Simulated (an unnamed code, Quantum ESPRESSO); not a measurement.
# 1T-PbBrI, 1 layer: simulated STM images, part 2 of 4

What would a tunnelling microscope show on 1T-PbBrI, 1 layer at either bias?

Quantum ESPRESSO 7.5; plane-wave DFT, LDA, GBRV ultrasoft pseudopotentials; geometry and cross-check by the unnamed code with PAW datasets.

So far. Step 2 (Geometry from the unnamed code): The relaxation lowers the energy by 1111 meV an atom.

**3. Ground state**

The faces differ, yet the run goes without a dipole correction: the window maps sit close to the surface, but its vacuum levels are no clean work functions.

Level of this step: plane-wave DFT, LDA, GBRV ultrasoft pseudopotentials (Quantum ESPRESSO 7.5).

Contents of scf.in:

```
&control
  prefix = 'scf'
  outdir = './out'
  pseudo_dir = './pseudo'
  calculation = 'scf'
  tprnfor = .true.
/
&system
  ibrav = 0
  nat = 3
  ntyp = 3
  ecutwfc = 40
  ecutrho = 200
  occupations = 'smearing'
  smearing = 'gaussian'
  degauss = 0.01
/
&electrons
  conv_thr = 1e-07
  mixing_beta = 0.4
  electron_maxstep = 120
  mixing_mode = 'local-TF'
/
ATOMIC_SPECIES
  I   126.9045  i_lda_v1.uspp.F.UPF
  Pb  207.2000  pb_lda_v1.uspp.F.UPF
  Br  79.9040  br_lda_v1.4.uspp.F.UPF
CELL_PARAMETERS angstrom
  4.14242100001724 0.00000000000000 0.00000000000000
  -2.07121050000862 3.58744181918507 0.00000000000000
  0.00000000000000 0.00000000000000 18.48786102940000
ATOMIC_POSITIONS crystal
  I   0.666666666667 0.333333333333 0.392973985685
  Pb  -0.000000000000 0.000000000000 0.508774513157
  Br  0.333333333333 0.666666666667 0.609413093558
K_POINTS automatic
  6 6 1 0 0 0
```

Started as:

```bash
> OMP_NUM_THREADS=1 mpirun -n 2 pw.x -nk 2 -in scf.in > scf.out
```

Log:

```text
Program PWSCF v.7.5 starts
[citation notice left out]

     Parallel version (MPI & OpenMP), running on       2 processor cores
     Number of MPI processes:                 2
     Threads/MPI process:                     1

     MPI processes distributed on     1 nodes
[...]
Current dimensions of program PWSCF are:
     Max number of different atomic species (ntypx) = 10
     Max number of k-points (npk) =  40000
     Max angular momentum in pseudopotentials (lmaxx) =  4
     Message from routine setup:
     using ibrav=0 with symmetry is DISCOURAGED, use correct ibrav instead

     K-points division:     npool     =       2
     Subspace diagonalization in iterative solution of the eigenvalue problem:
     a serial algorithm will be used

     G-vector sticks info
     --------------------
     sticks:   dense  smooth     PW     G-vecs:    dense   smooth      PW
     Sum         847     673    199                88807    63369   10151

     Using Slab Decomposition

     bravais-lattice index     =            0
     lattice parameter (alat)  =       7.8280  a.u.
     unit-cell volume          =    1854.0540 (a.u.)^3
     number of atoms/cell      =            3
     number of atomic types    =            3
     number of electrons       =        28.00
     number of Kohn-Sham states=           18
     kinetic-energy cutoff     =      40.0000  Ry
     charge density cutoff     =     200.0000  Ry
     scf convergence threshold =      1.0E-07
     mixing beta               =       0.4000
     number of iterations used =            8  local-TF  mixing
     Exchange-correlation=  SLA  PZ   NOGX NOGC
                           (   1   1   0   0   0   0   0)

     celldm(1)=   7.828041  celldm(2)=   0.000000  celldm(3)=   0.000000
     celldm(4)=   0.000000  celldm(5)=   0.000000  celldm(6)=   0.000000

     crystal axes: (cart. coord. in units of alat)
               a(1) = (   1.000000   0.000000   0.000000 )
               a(2) = (  -0.500000   0.866025   0.000000 )
               a(3) = (   0.000000   0.000000   4.463057 )

     reciprocal axes: (cart. coord. in units 2 pi/alat)
               b(1) = (  1.000000  0.577350 -0.000000 )
               b(2) = (  0.000000  1.154701  0.000000 )
               b(3) = (  0.000000 -0.000000  0.224062 )

     PseudoPot. # 1 for I  read from file:
     ./pseudo/i_lda_v1.uspp.F.UPF
     Pseudo is Ultrasoft + core correction, Zval =  7.0
     Generated by new atomic code, or converted to UPF format
     Using radial grid of  893 points,  6 beta functions with:
                l(1) =   0
                l(2) =   0
                l(3) =   1
                l(4) =   1
                l(5) =   2
                l(6) =   2
     Q(r) pseudized with  8 coefficients,  rinner =    1.500   1.500   1.500
                                                       1.500   1.500

     PseudoPot. # 2 for Pb read from file:
     ./pseudo/pb_lda_v1.uspp.F.UPF
     Pseudo is Ultrasoft + core correction, Zval = 14.0
     Generated by new atomic code, or converted to UPF format
     Using radial grid of  899 points,  6 beta functions with:
                l(1) =   0
                l(2) =   0
                l(3) =   1
                l(4) =   1
                l(5) =   2
                l(6) =   2
     Q(r) pseudized with  6 coefficients,  rinner =    1.000   1.000   1.000
                                                       1.000   1.000

     PseudoPot. # 3 for Br read from file:
     ./pseudo/br_lda_v1.4.uspp.F.UPF
     Pseudo is Ultrasoft + core correction, Zval =  7.0
     Generated by new atomic code, or converted to UPF format
     Using radial grid of  879 points,  6 beta functions with:
                l(1) =   0
                l(2) =   0
                l(3) =   1
                l(4) =   1
                l(5) =   2
                l(6) =   2
     Q(r) pseudized with  8 coefficients,  rinner =    1.100   1.100   1.100
                                                       1.100   1.100

     atomic species   valence    mass     pseudopotential
     I                 7.00   126.90450     I ( 1.00)
     Pb               14.00   207.20000     Pb( 1.00)
     Br                7.00    79.90400     Br( 1.00)

      6 Sym. Ops. (no inversion) found

   Cartesian axes

     site n.     atom                  positions (alat units)
         1        I      tau(   1) = (   0.5000000   0.2886751   1.7538653  )
         2        Pb     tau(   2) = (   0.0000000   0.0000000   2.2706897  )
         3        Br     tau(   3) = (  -0.0000000   0.5773503   2.7198454  )

     number of k points=     7  Gaussian smearing, width (Ry)=  0.0100
                       cart. coord. in units 2pi/alat
        k(    1) = (   0.0000000   0.0000000   0.0000000), wk =   0.0555556
        k(    2) = (   0.0000000   0.1924501   0.0000000), wk =   0.3333333
        k(    3) = (   0.0000000   0.3849002   0.0000000), wk =   0.3333333
        k(    4) = (   0.0000000  -0.5773503   0.0000000), wk =   0.1666667
        k(    5) = (   0.1666667   0.2886751   0.0000000), wk =   0.3333333
        k(    6) = (   0.1666667   0.4811252   0.0000000), wk =   0.6666667
        k(    7) = (   0.3333333   0.5773503   0.0000000), wk =   0.1111111

     Dense  grid:    88807 G-vectors     FFT dimensions: (  36,  36, 160)

     Smooth grid:    63369 G-vectors     FFT dimensions: (  32,  32, 144)

     Check: negative core charge=   -0.000004

     Initial potential from superposition of free atoms

     starting charge      27.9981, renormalised to      28.0000

     negative rho (up, down):  2.026E-02 0.000E+00
     Starting wfcs are   17 randomized atomic wfcs +    1 random wfcs

     Self-consistent Calculation

     iteration #  1     ecut=    40.00 Ry     beta= 0.40
     Davidson diagonalization with overlap
     ethr =  1.00E-02,  avg # of iterations =  4.6

     Threshold (ethr) on eigenvalues was too large:
     Diagonalizing with lowered threshold

     Davidson diagonalization with overlap
     ethr =  2.93E-04,  avg # of iterations =  5.4

     negative rho (up, down):  1.940E-02 0.000E+00

     total energy              =    -275.42948461 Ry
     estimated scf accuracy    <       0.07927900 Ry

     iteration #  2     ecut=    40.00 Ry     beta= 0.40
[...]
negative rho (up, down):  1.828E-02 0.000E+00

[...]
total energy              =    -275.41436896 Ry
     estimated scf accuracy    <       0.04024057 Ry

     iteration #  3     ecut=    40.00 Ry     beta= 0.40
[...]
negative rho (up, down):  2.017E-02 0.000E+00

[...]
total energy              =    -275.41982073 Ry
     estimated scf accuracy    <       0.00177066 Ry

     iteration #  4     ecut=    40.00 Ry     beta= 0.40
[...]
negative rho (up, down):  2.089E-02 0.000E+00

[...]
total energy              =    -275.41985544 Ry
     estimated scf accuracy    <       0.00039168 Ry

     iteration #  5     ecut=    40.00 Ry     beta= 0.40
[...]
negative rho (up, down):  2.082E-02 0.000E+00

[...]
total energy              =    -275.41986707 Ry
     estimated scf accuracy    <       0.00013329 Ry

     iteration #  6     ecut=    40.00 Ry     beta= 0.40
[...]
negative rho (up, down):  2.080E-02 0.000E+00

[...]
total energy              =    -275.41990540 Ry
     estimated scf accuracy    <       0.00002342 Ry

     iteration #  7     ecut=    40.00 Ry     beta= 0.40
[...]
negative rho (up, down):  2.045E-02 0.000E+00

[...]
total energy              =    -275.41989884 Ry
     estimated scf accuracy    <       0.00001286 Ry

     iteration #  8     ecut=    40.00 Ry     beta= 0.40
[...]
negative rho (up, down):  1.999E-02 0.000E+00

[...]
total energy              =    -275.41989734 Ry
     estimated scf accuracy    <       0.00000254 Ry

     iteration #  9     ecut=    40.00 Ry     beta= 0.40
[...]
negative rho (up, down):  1.980E-02 0.000E+00

[...]
total energy              =    -275.41989744 Ry
     estimated scf accuracy    <       0.00000082 Ry

     iteration # 10     ecut=    40.00 Ry     beta= 0.40
[...]
negative rho (up, down):  1.968E-02 0.000E+00

[...]
total energy              =    -275.41989731 Ry
     estimated scf accuracy    <       0.00000036 Ry

     iteration # 11     ecut=    40.00 Ry     beta= 0.40
[...]
negative rho (up, down):  1.963E-02 0.000E+00

[...]
total energy              =    -275.41989732 Ry
     estimated scf accuracy    <       0.00000011 Ry

     iteration # 12     ecut=    40.00 Ry     beta= 0.40
[...]
negative rho (up, down):  1.961E-02 0.000E+00

[...]
End of self-consistent calculation

          k = 0.0000 0.0000 0.0000 (  7901 PWs)   bands (ev):

   -18.3383 -18.3383 -18.2865 -18.2719 -18.2719 -16.4509 -14.3583  -9.7688
    -4.3565  -3.5565  -3.5565  -2.8040  -2.4592  -2.4592   0.5120   1.8010
     1.8010   3.4140

          k = 0.0000 0.1925 0.0000 (  7885 PWs)   bands (ev):

   -18.3531 -18.3245 -18.2897 -18.2777 -18.2738 -16.3505 -14.2118  -9.7446
    -4.3581  -4.2702  -3.7299  -3.5095  -2.6493  -2.4393   0.8468   1.4925
     1.8700   3.7683

          k = 0.0000 0.3849 0.0000 (  7910 PWs)   bands (ev):

   -18.3947 -18.3106 -18.2989 -18.2753 -18.2589 -16.1415 -13.8846  -9.7467
    -5.3807  -4.6885  -4.0585  -3.8549  -2.9699  -2.9542   0.4636   1.7218
     1.8148   3.5804

          k = 0.0000-0.5774 0.0000 (  7938 PWs)   bands (ev):

   -18.4176 -18.3175 -18.2909 -18.2712 -18.2493 -16.0319 -13.6972  -9.7885
    -5.8506  -4.8676  -4.2135  -3.9296  -3.2546  -3.0821   0.3979   1.4938
     1.7332   3.2135

          k = 0.1667 0.2887 0.0000 (  7900 PWs)   bands (ev):

   -18.3754 -18.3144 -18.3019 -18.2798 -18.2629 -16.1947 -13.9723  -9.7327
    -4.8948  -4.6788  -4.2188  -3.7423  -3.2581  -2.5127   0.8371   1.3970
     1.9061   4.3127

          k = 0.1667 0.4811 0.0000 (  7939 PWs)   bands (ev):

   -18.3991 -18.3121 -18.3062 -18.2794 -18.2512 -16.0316 -13.7009  -9.7622
    -5.5719  -4.9182  -4.6302  -3.9071  -3.5592  -2.8682   0.6520   1.2203
     1.9618   4.2125

[...]
the Fermi energy is    -1.3049 ev

!    total energy              =    -275.41989733 Ry
     estimated scf accuracy    <       0.00000005 Ry
     smearing contrib. (-TS)   =      -0.00000000 Ry
     internal energy E=F+TS    =    -275.41989733 Ry

     The total energy is F=E-TS. E is the sum of the following terms:
     one-electron contribution =    -600.02636497 Ry
     hartree contribution      =     308.16139681 Ry
     xc contribution           =    -136.32925305 Ry
     ewald contribution        =     152.77432388 Ry

     convergence has been achieved in  12 iterations

     negative rho (up, down):  1.961E-02 0.000E+00

     Forces acting on atoms (cartesian axes, Ry/au):

     atom    1 type  1   force =     0.00000000   -0.00000000    0.01751194
     atom    2 type  2   force =     0.00000000    0.00000000    0.00022445
     atom    3 type  3   force =     0.00000000    0.00000000   -0.01773639

     Total force =     0.024926     Total SCF correction =     0.000474

[...]
=------------------------------------------------------------------------------=
   JOB DONE.
=------------------------------------------------------------------------------=
```

Read from the output:

* free energy: -3747.2786 eV
* Fermi energy: -1.305 eV

**4. Potential by pp.x**

The electrostatic potential (plot_num = 11) is written and averaged over planes.

Contents of pot.in:

```
&inputpp
  prefix = 'scf'
  outdir = './out'
  filplot = 'pot.dat'
  plot_num = 11
/
```

Started as:

```bash
> OMP_NUM_THREADS=1 mpirun -n 2 pp.x -in pot.in > pot.out
```

Log:

```text
[banner, memory and clock lines left out]
Program POST-PROC v.7.5 starts

          URL

     ./out/scf.save/

     IMPORTANT: XC functional enforced from input :
     Exchange-correlation= PZ
                           (   1   1   0   0   0   0   0)
     Any further DFT definition will be discarded
     Please, verify this is what you really want

     Check: negative core charge=   -0.000004

     negative rho (up, down):  1.961E-02 0.000E+00

     Calling punch_plot, plot_num =  11
     Writing data to file  pot.dat
     Message from routine chdens:
     namelist plot not found or invalid, exiting
```

Numbers from this step:

- slope of the potential above: -0.02927 eV/Å
- upper vacuum line continued to the top atoms, over the Fermi level: 5.691 eV
- slope of the potential below: -0.02927 eV/Å
- lower vacuum line continued to the bottom atoms, over the Fermi level: 5.267 eV

Electrostatic potential energy of an electron; zero at the Fermi level, which the smearing puts inside the gap. Potential energy, planar mean against z:

```tsv
z (Å)	potential energy, planar mean (eV)
0.0	5.48
0.5	5.47
1.0	5.45
1.5	5.44
2.0	5.42
2.5	5.41
3.0	5.39
3.5	5.38
4.0	5.36
4.5	5.34
5.0	5.28
5.5	5.05
6.0	4.09
6.5	-0.495
7.0	-9.59
7.5	-10.4
8.0	-2.51
8.5	-1.04
9.0	-7.69
9.5	-10.4
10.0	-4.97
10.5	-0.832
11.0	3.59
11.5	4.96
12.0	2.04
12.5	4.90
13.0	5.49
13.5	5.59
14.0	5.60
14.5	5.60
15.0	5.58
15.5	5.57
16.0	5.55
16.5	5.54
17.0	5.52
17.5	5.51
18.0	5.49
```

The vacuum slopes by 29 meV/Å, alike on both sides: the field of the images of an uncorrected polar slab, so these levels are no clean work functions.

[end of part 2 of 4]

[Logs are printed without paths, hosts, clocks, repeated set-up lines and the standing remarks that a program may print on its own settings, such as how far it seeks lower states.]

[Hosts, paths, dates, database ids (printed as entryN), source tags and the programs' standing remarks are cut or masked in the printed files.]

[Maps of the electrostatic potential energy from the unnamed code leave out the sawtooth potential of an applied field or a dipole correction, so their vacuum need not be flat; planar profiles and work functions include it.]
